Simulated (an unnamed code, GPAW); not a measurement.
# A 10-layer slab of Au(110): converging a work function, part 2 of 3

Aim: the settings at which the work function of a 10-layer slab of Au(110) stops moving.

GPAW 26.7.0 and the unnamed code; unnamed-code plane waves; slab in vacuum with a dipole correction, relaxation (the session's first sound run).

So far, upper work function (eV): step 2 (relaxation) 5.03.

## Step 3: Plane waves, PBE

With the geometry fixed, the planar mean of the potential gives the vacuum level on each side.

This step: GPAW, PAW setups; slab in vacuum (GPAW 26.7.0).

Input file run.py:

```python
import json
import numpy as np
from ase import Atoms
from gpaw import GPAW, PW

slab = Atoms(
    ['Au', 'Au', 'Au', 'Au', 'Au', 'Au', 'Au', 'Au', 'Au', 'Au'],
    positions=[
        [2.04000, 1.44250, 8.00000],
        [0.00000, 0.00000, 9.44250],
        [2.04000, 1.44250, 10.88500],
        [0.00000, 0.00000, 12.32749],
        [2.04000, 1.44250, 13.76999],
        [0.00000, 0.00000, 15.30465],
        [2.04000, 1.44250, 16.83302],
        [0.00000, 0.00000, 18.31643],
        [2.04000, 1.44250, 19.91819],
        [0.00000, 0.00000, 21.27115]],
    cell=[[4.08, 0.0, 0.0], [0.0, 2.885, 0.0], [0.0, 0.0, 28.98248]],
    pbc=[True, True, False])

slab.calc = GPAW(mode=PW(400), xc='PBE', kpts={'size': (8, 11, 1), 'gamma': True},
                 occupations={'name': 'fermi-dirac', 'width': 0.1}, nbands='160%',
                 convergence={'density': 1e-05}, maxiter=200,
                 poissonsolver={'dipolelayer': 'xy'},
                 symmetry={'tolerance': 1e-3}, txt='slab.txt')
result = {}
energy = slab.get_potential_energy()
fermi = slab.calc.get_fermi_level()
v = slab.calc.get_electrostatic_potential().mean((0, 1)) - fermi
n = slab.calc.get_pseudo_density().mean((0, 1))
L = slab.cell[2, 2]
z = np.arange(len(v)) * L / len(v)
low, high = slab.positions[:, 2].min(), slab.positions[:, 2].max()
below, above = np.interp([low - 5.8, high + 5.8], z, v)
slopes = [np.interp(x, z, np.gradient(v, z)) for x in (low - 5.8, high + 5.8)]
eps = np.array([[slab.calc.get_eigenvalues(k, s) for k in range(len(slab.calc.get_ibz_k_points()))]
                for s in range(slab.calc.get_number_of_spins())]) - fermi
top, bottom = eps[eps < 0].max(), eps[eps > 0].min()
dipole = slab.get_dipole_moment()[2]
print(f'energy {energy:.4f} eV, Fermi level {fermi:.4f} eV, dipole {dipole:.5f} e A')
print(f'potential 5.8 A off the faces, from the Fermi level: lower {below:.4f} eV, upper {above:.4f} eV')
print(f'slope of the potential there: lower {slopes[0]:.5f}, upper {slopes[1]:.5f} eV/A')
print(f'nearest levels on the mesh: {top:.4f} and {bottom:.4f} eV')
print('magnetic moment', round(slab.get_magnetic_moment(), 3))
result.update(energy=energy, fermi=fermi, dipole=dipole, below=below, above=above, slopes=slopes, edges=[top, bottom],
              z=z.tolist(), v=v.tolist(), n=n.tolist(), positions=slab.positions.tolist(),
              forces=slab.get_forces(apply_constraint=False).tolist(), moments=slab.get_magnetic_moments().tolist())
json.dump(result, open('result.json', 'w'))
```

On the command line:

```sh
> OMP_NUM_THREADS=1 OPENBLAS_NUM_THREADS=1 python run.py
```

What it wrote:

```text
energy -29.8257 eV, Fermi level 2.3859 eV, dipole -0.00299 e A
potential 5.8 A off the faces, from the Fermi level: lower 4.9904 eV, upper 5.0240 eV
slope of the potential there: lower 0.00001, upper -0.00001 eV/A
nearest levels on the mesh: -0.0006 and 0.0048 eV
magnetic moment 0.0
```

This step gave:

```
dipole along the normal                    : -0.002994 e·Å
levels nearest the Fermi level on the mesh : -5.61e-4, 0.004774 eV from the Fermi level
upper work function                        : 5.024 eV
lower work function                        : 4.990 eV
```

The electrostatic potential energy of an electron (without an applied field's), less the Fermi level, planar mean oscillates, so the rows of the table below give means over windows of 1.5 Å about each position, cut where the curve ends. Its maxima inside the range that stand out by 2 % of the span (Å: eV): 8.7: -5.96, 10.2: -6.38, 11.6: -6.38, 13.1: -6.42, 14.5: -5.02, 16.1: -5.04, 17.6: -5.63, 19.1: -4.02, 20.6: -7.28. Its minima: 8.1: -12.7, 9.4: -13.5, 10.8: -13.6, 12.3: -13.7, 13.7: -13.5, 15.3: -13.2, 16.9: -13.4, 18.4: -13.2, 20.0: -13.4, 21.3: -12.9.

Electrostatic potential energy of an electron (without an applied field's), less the Fermi level, planar mean against z; means over each step:

```csv
z (Å),"electrostatic potential energy of an electron (without an applied field's), less the Fermi level, planar mean (eV)"
0.75,4.99
2.25,4.99
3.75,4.99
5.25,4.95
6.75,2.60
8.25,-8.93
9.75,-9.83
11.25,-9.97
12.75,-9.99
14.25,-9.08
15.75,-9.05
17.25,-9.41
18.75,-8.48
20.25,-10.2
21.75,-5.08
23.25,4.71
24.75,5.02
26.25,5.02
27.75,5.02
```

The pseudo valence density, planar mean oscillates, so the rows of the table below give means over windows of 1.5 Å about each position, cut where the curve ends. Its maxima inside the range that stand out by 2 % of the span (Å: e/Å³): 7.9: 0.802, 9.4: 0.849, 10.9: 0.841, 12.2: 0.831, 13.7: 0.842, 15.2: 0.826, 16.7: 0.819, 18.2: 0.824, 20.0: 0.844, 21.3: 0.827. Its minima: 8.8: 0.495, 10.1: 0.492, 11.6: 0.488, 13.1: 0.489, 14.6: 0.444, 16.1: 0.445, 17.6: 0.467, 19.1: 0.410, 20.6: 0.537.

Pseudo valence density, planar mean against z; means over each step:

z (Å), pseudo valence density, planar mean (e/Å³) and a bar:
```
     3.75      0.000 
     5.25      0.002 
     6.75      0.108 #####
     8.25      0.613 ############################
     9.75      0.645 #############################
    11.25      0.647 #############################
    12.75      0.648 #############################
    14.25      0.612 ###########################
    15.75      0.611 ###########################
    17.25      0.627 ############################
    18.75      0.589 ##########################
    20.25      0.668 ##############################
    21.75      0.445 ####################
    23.25      0.015 #
    24.75      0.000 
    26.25      0.000
```

Force by atom:

```csv
atom,x (eV/Å),y (eV/Å),z (eV/Å),size
Au1,0.000,0.000,-0.168,0.168
Au2,0.000,0.000,-0.731,0.731
Au3,0.000,0.000,0.019,0.019
Au4,0.000,0.000,0.198,0.198
Au5,0.000,0.000,0.545,0.545
Au6,0.000,0.000,0.002,0.002
Au7,0.000,0.000,-0.006,0.006
Au8,0.000,0.000,0.014,0.014
Au9,0.000,0.000,-0.022,0.022
Au10,0.000,0.000,0.149,0.149
```

The potential is flat to 1.3e-5 eV/Å where it is read, so the vacuum is wide enough. The geometry is the other program's minimum; here the largest force on a free atom is 0.15 eV/Å.

## Step 4: Cutoff 200

The cutoff limits how sharply the smooth valence waves can vary, which tells mostly near the atoms.

Changes to run.py since step 3:

```diff
@@ -21,3 +21,3 @@
 
-slab.calc = GPAW(mode=PW(400), xc='PBE', kpts={'size': (8, 11, 1), 'gamma': True},
+slab.calc = GPAW(mode=PW(200), xc='PBE', kpts={'size': (8, 11, 1), 'gamma': True},
                  occupations={'name': 'fermi-dirac', 'width': 0.1}, nbands='160%',
```

What it wrote:

```text
energy -25.9845 eV, Fermi level 2.3884 eV, dipole -0.00325 e A
potential 5.8 A off the faces, from the Fermi level: lower 5.0320 eV, upper 5.0634 eV
slope of the potential there: lower -0.00053, upper -0.00025 eV/A
nearest levels on the mesh: -0.0052 and 0.0106 eV
magnetic moment 0.0
```

The run finished. A setting was moved off its sound value on purpose, so it serves as a test and not as the result.

The fault put into the input: a cutoff under that of the base run: the energy of the cell lies 3.8 eV from the base value (ecut = 200).

Side by side:

```csv
quantity,this run,sound run,difference
dipole along the normal (e·Å),-0.0032485,-0.0029939,-2.5e-4
upper work function (eV),5.0634,5.0240,0.0395
lower work function (eV),5.0320,4.9904,0.0416
```

The two runs differ clearly in the lower work function: 5.03 eV against 4.99 eV.

## Step 5: Cutoff 300

The cutoff limits how sharply the smooth valence waves can vary, which tells mostly near the atoms.

Changes to run.py since step 4:

```diff
@@ -21,3 +21,3 @@
 
-slab.calc = GPAW(mode=PW(200), xc='PBE', kpts={'size': (8, 11, 1), 'gamma': True},
+slab.calc = GPAW(mode=PW(300), xc='PBE', kpts={'size': (8, 11, 1), 'gamma': True},
                  occupations={'name': 'fermi-dirac', 'width': 0.1}, nbands='160%',
```

What it wrote:

```text
LinAlgError: The leading minor of order 96 of B is not positive definite. The factorization of B could not be completed and no eigenvalues or eigenvectors were computed.
```

The run ended with an error.

The program's message: “LinAlgError: The leading minor of order 96 of B is not positive definite. The factorization of B could not be completed and no eigenvalues or eigenvectors were computed.”

## Step 6: Cutoff 700: ecut = 700

The cutoff limits how sharply the smooth valence waves can vary, which tells mostly near the atoms.

Changes to run.py since step 5:

```diff
@@ -21,3 +21,3 @@
 
-slab.calc = GPAW(mode=PW(300), xc='PBE', kpts={'size': (8, 11, 1), 'gamma': True},
+slab.calc = GPAW(mode=PW(700), xc='PBE', kpts={'size': (8, 11, 1), 'gamma': True},
                  occupations={'name': 'fermi-dirac', 'width': 0.1}, nbands='160%',
```

What it wrote:

```text
energy -30.2257 eV, Fermi level 2.3858 eV, dipole -0.00297 e A
potential 5.8 A off the faces, from the Fermi level: lower 4.9895 eV, upper 5.0227 eV
slope of the potential there: lower 0.00004, upper -0.00001 eV/A
nearest levels on the mesh: -0.0010 and 0.0051 eV
magnetic moment 0.0
```

Numbers from this step:

```yaml
dipole_along_the_normal: -0.002965 e·Å
levels_nearest_the_fermi_level_on_the_mesh: -0.001041, 0.005148 eV from the Fermi level
upper_work_function: 5.023 eV
lower_work_function: 4.989 eV
```

The electrostatic potential energy of an electron (without an applied field's), less the Fermi level, planar mean oscillates, so the rows of the table below give means over windows of 1.45 Å about each position, cut where the curve ends. Its maxima inside the range that stand out by 2 % of the span (Å: eV): 8.7: -5.95, 10.1: -6.35, 11.6: -6.38, 13.0: -6.35, 14.6: -4.99, 16.0: -5.07, 17.6: -5.70, 19.1: -4.05, 20.6: -7.28. Its minima: 8.1: -12.7, 9.5: -13.4, 10.9: -13.5, 12.4: -13.5, 13.7: -13.3, 15.3: -13.3, 16.8: -13.4, 18.3: -13.2, 19.9: -13.3, 21.3: -12.9.

Electrostatic potential energy of an electron (without an applied field's), less the Fermi level, planar mean against z; means over each step:

```csv
z (Å),"electrostatic potential energy of an electron (without an applied field's), less the Fermi level, planar mean (eV)"
0.72,4.99
2.17,4.99
3.62,4.99
5.07,4.97
6.52,3.76
7.97,-8.23
9.42,-9.77
10.87,-9.94
12.32,-9.95
13.77,-9.60
15.22,-9.26
16.67,-9.31
18.12,-9.31
19.57,-8.76
21.02,-9.64
22.47,2.40
23.92,4.98
25.37,5.02
26.82,5.02
28.27,5.02
```

The pseudo valence density, planar mean oscillates, so the rows of the table below give means over windows of 1 Å about each position, cut where the curve ends. Its maxima inside the range that stand out by 2 % of the span (Å: e/Å³): 8.1: 0.815, 9.5: 0.841, 10.9: 0.841, 12.4: 0.839, 13.7: 0.827, 15.3: 0.836, 16.9: 0.826, 18.4: 0.830, 20.0: 0.844, 21.3: 0.827. Its minima: 8.7: 0.490, 10.1: 0.488, 11.6: 0.489, 13.0: 0.488, 14.5: 0.443, 16.1: 0.445, 17.6: 0.467, 19.2: 0.411, 20.6: 0.537.

Pseudo valence density, planar mean against z; means over each step:

```csv
z (Å),"pseudo valence density, planar mean (e/Å³)"
4,3.8e-5
5,5.6e-4
6,0.00913
7,0.155
8,0.659
9,0.628
10,0.598
11,0.701
12,0.660
13,0.582
14,0.664
15,0.638
16,0.534
17,0.678
18,0.645
19,0.500
20,0.706
21,0.678
22,0.289
23,0.0202
24,0.00116
25,7.8e-5
```

Force by atom:

```csv
atom,x (eV/Å),y (eV/Å),z (eV/Å),size
Au1,0.000,0.000,-0.165,0.165
Au2,0.000,0.000,-0.730,0.730
Au3,0.000,0.000,0.017,0.017
Au4,0.000,0.000,0.196,0.196
Au5,0.000,0.000,0.541,0.541
Au6,0.000,0.000,0.003,0.003
Au7,0.000,0.000,-0.005,0.005
Au8,0.000,0.000,0.014,0.014
Au9,0.000,0.000,-0.018,0.018
Au10,0.000,0.000,0.145,0.145
```

The upper face's work function is 5.023 eV, against 5.024 eV in the first plane-wave PBE run at this geometry.

## Step 7: K mesh 3×4

The mesh in the plane samples the bands: a metal's Fermi level needs it dense, and band edges must lie on it.

Changes to run.py since step 6:

```diff
@@ -21,3 +21,3 @@
 
-slab.calc = GPAW(mode=PW(700), xc='PBE', kpts={'size': (8, 11, 1), 'gamma': True},
+slab.calc = GPAW(mode=PW(400), xc='PBE', kpts={'size': (3, 4, 1), 'gamma': True},
                  occupations={'name': 'fermi-dirac', 'width': 0.1}, nbands='160%',
```

What it wrote:

```text
LinAlgError: The leading minor of order 96 of B is not positive definite. The factorization of B could not be completed and no eigenvalues or eigenvectors were computed.
```

The run ended with an error.

The program's message: “LinAlgError: The leading minor of order 96 of B is not positive definite. The factorization of B could not be completed and no eigenvalues or eigenvectors were computed.”

## Step 8: K mesh 5×7

The mesh in the plane samples the bands: a metal's Fermi level needs it dense, and band edges must lie on it.

Changes to run.py since step 7:

```diff
@@ -21,3 +21,3 @@
 
-slab.calc = GPAW(mode=PW(400), xc='PBE', kpts={'size': (3, 4, 1), 'gamma': True},
+slab.calc = GPAW(mode=PW(400), xc='PBE', kpts={'size': (5, 7, 1), 'gamma': True},
                  occupations={'name': 'fermi-dirac', 'width': 0.1}, nbands='160%',
```

What it wrote:

```text
energy -29.8300 eV, Fermi level 2.3585 eV, dipole -0.00390 e A
potential 5.8 A off the faces, from the Fermi level: lower 5.0067 eV, upper 5.0542 eV
slope of the potential there: lower 0.00005, upper -0.00005 eV/A
nearest levels on the mesh: -0.0802 and 0.0301 eV
magnetic moment 0.0
```

The run finished with changed settings (kpts = [5, 7]); it serves as a test.

The two runs compared:

```csv
quantity,this run,sound run,difference
dipole along the normal (e·Å),-0.0039008,-0.0029939,-9.1e-4
upper work function (eV),5.0542,5.0240,0.0303
lower work function (eV),5.0067,4.9904,0.0163
```

The two runs differ clearly in the upper work function: 5.05 eV against 5.02 eV.

## Step 9: K mesh 12×16: kpts = [12, 16]

The mesh in the plane samples the bands: a metal's Fermi level needs it dense, and band edges must lie on it.

Changes to run.py since step 8:

```diff
@@ -21,3 +21,3 @@
 
-slab.calc = GPAW(mode=PW(400), xc='PBE', kpts={'size': (5, 7, 1), 'gamma': True},
+slab.calc = GPAW(mode=PW(400), xc='PBE', kpts={'size': (12, 16, 1), 'gamma': True},
                  occupations={'name': 'fermi-dirac', 'width': 0.1}, nbands='160%',
```

What it wrote:

```text
energy -29.8114 eV, Fermi level 2.4050 eV, dipole -0.00300 e A
potential 5.8 A off the faces, from the Fermi level: lower 4.9821 eV, upper 5.0159 eV
slope of the potential there: lower 0.00001, upper -0.00004 eV/A
nearest levels on the mesh: -0.0246 and 0.0004 eV
magnetic moment 0.0
```

This step gave:

```
dipole along the normal                    : -0.003003 e·Å
levels nearest the Fermi level on the mesh : -0.02455, 4.00e-4 eV from the Fermi level
upper work function                        : 5.016 eV
lower work function                        : 4.982 eV
```

The electrostatic potential energy of an electron (without an applied field's), less the Fermi level, planar mean oscillates, so the rows of the table below give means over windows of 1.5 Å about each position, cut where the curve ends. Its maxima inside the range that stand out by 2 % of the span (Å: eV): 8.7: -5.98, 10.2: -6.41, 11.6: -6.40, 13.1: -6.43, 14.5: -5.05, 16.1: -5.07, 17.6: -5.67, 19.1: -4.06, 20.6: -7.31. Its minima: 8.1: -12.7, 9.4: -13.6, 10.8: -13.6, 12.3: -13.7, 13.7: -13.5, 15.3: -13.3, 16.9: -13.4, 18.4: -13.2, 20.0: -13.4, 21.3: -13.0.

Electrostatic potential energy of an electron (without an applied field's), less the Fermi level, planar mean against z; means over each step:

```csv
z (Å),"electrostatic potential energy of an electron (without an applied field's), less the Fermi level, planar mean (eV)"
0.75,4.98
2.25,4.98
3.75,4.98
5.25,4.94
6.75,2.58
8.25,-8.95
9.75,-9.87
11.25,-10.00
12.75,-10.0
14.25,-9.11
15.75,-9.08
17.25,-9.45
18.75,-8.53
20.25,-10.2
21.75,-5.10
23.25,4.71
24.75,5.01
26.25,5.02
27.75,5.02
```

The upper face's work function is 5.016 eV, against 5.024 eV in the first plane-wave PBE run at this geometry.

## Step 10: Scheme Methfessel-Paxton of order 0 (Gaussian), smearing 0.2

Smearing changes the occupations near the Fermi level, and with them the level itself. Smearing helps the SCF of a metal converge, but it blurs occupations at band edges near the Fermi level.

Changes to run.py since step 9:

```diff
@@ -21,4 +21,4 @@
 
-slab.calc = GPAW(mode=PW(400), xc='PBE', kpts={'size': (12, 16, 1), 'gamma': True},
-                 occupations={'name': 'fermi-dirac', 'width': 0.1}, nbands='160%',
+slab.calc = GPAW(mode=PW(400), xc='PBE', kpts={'size': (8, 11, 1), 'gamma': True},
+                 occupations={'name': 'methfessel-paxton', 'width': 0.2}, nbands='160%',
                  convergence={'density': 1e-05}, maxiter=200,
```

What it wrote:

```text
energy -29.8244 eV, Fermi level 2.3820 eV, dipole -0.00288 e A
potential 5.8 A off the faces, from the Fermi level: lower 4.9935 eV, upper 5.0255 eV
slope of the potential there: lower -0.00009, upper 0.00002 eV/A
nearest levels on the mesh: -0.0095 and 0.0052 eV
magnetic moment 0.0
```

Numbers from this step:

```yaml
dipole_along_the_normal: -0.002877 e·Å
levels_nearest_the_fermi_level_on_the_mesh: -0.009496, 0.005170 eV from the Fermi level
upper_work_function: 5.025 eV
lower_work_function: 4.994 eV
```

The electrostatic potential energy of an electron (without an applied field's), less the Fermi level, planar mean oscillates, so the rows of the table below give means over windows of 1.5 Å about each position, cut where the curve ends. Its maxima inside the range that stand out by 2 % of the span (Å: eV): 8.7: -5.95, 10.2: -6.37, 11.6: -6.38, 13.1: -6.41, 14.5: -5.02, 16.1: -5.03, 17.6: -5.62, 19.1: -4.01, 20.6: -7.28. Its minima: 8.1: -12.7, 9.4: -13.5, 10.8: -13.6, 12.3: -13.7, 13.7: -13.5, 15.3: -13.2, 16.9: -13.4, 18.4: -13.2, 20.0: -13.4, 21.3: -12.9.

Table of electrostatic potential energy of an electron (without an applied field's), less the Fermi level, planar mean by z; means over each step:

```csv
z (Å),"electrostatic potential energy of an electron (without an applied field's), less the Fermi level, planar mean (eV)"
0.75,5.00
2.25,4.99
3.75,4.99
5.25,4.96
6.75,2.60
8.25,-8.93
9.75,-9.83
11.25,-9.97
12.75,-9.98
14.25,-9.08
15.75,-9.04
17.25,-9.40
18.75,-8.48
20.25,-10.2
21.75,-5.08
23.25,4.72
24.75,5.02
26.25,5.03
27.75,5.03
```

The upper face's work function is 5.025 eV, against 5.024 eV in the first plane-wave PBE run at this geometry.

(Continued in part 3 of 3.)

[Logs are printed without paths, hosts, clocks, repeated set-up lines and the standing remarks that a program may print on its own settings, such as how far it seeks lower states.]

[Hosts, paths, dates, database ids (printed as entryN), source tags and the programs' standing remarks are cut or masked in the printed files.]
